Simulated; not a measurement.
**What do other settings change for random alloy of the zinc-blende GaP-InP line, x = 0.75 (64 atoms)?**

The cell holds 64 atoms: 8 Ga, 32 P and 24 In. Cell: a = 11.695 Å, b = 11.695 Å, c = 11.695 Å, α = 90.0°, β = 90.0°, γ = 90.0°. It derives from GaP and InP. Zinc-blende GaP-InP: 64 atoms, 24 of 32 Ga sites given to In at random, cell and internal coordinates interpolated linearly between the end members (Vegard's rule); not relaxed, displaced by a Gaussian of 0.02 Å. Lattice constants are starting values near those of PBE.

Geometry: as in the input.

Reference run: Kohn-Sham DFT, PBE, PAW (set soft_2), plane waves, cutoff 420 eV, Γ point, fermi-dirac smearing of 0.05 eV.

```
r.m.s. force component                           : 0.4703 eV/Å
pressure                                         : 0.7986 GPa
gap (highest filled to lowest empty level) : 0.5644 eV
SCF cycles                                       : 8
time                                             : 24 s on 4 threads of Arm Neoverse V2, shared host
```

Variants, in no order:
A. support functions medium
B. basis.xc_grid = 1
C. functional revPBE
D. cutoff 200 eV

**Question.** Rank the variants by how far their forces lie from the reference's, least first.

B, A, C, D.

```tsv
variant	Δ force, r.m.s. (meV/Å)	share of r.m.s. force (%)
B. basis.xc_grid = 1	0.083	0.0177
A. support functions medium	0.25	0.0533
C. functional revPBE	8.18	1.74
D. cutoff 200 eV	27.7	5.90
```

[Logs are printed without paths, hosts, clocks, repeated set-up lines and the standing remarks that a program may print on its own settings, such as how far it seeks lower states.]

[Hosts, paths, dates, database ids (printed as entryN), source tags and the programs' standing remarks are cut or masked in the printed files.]
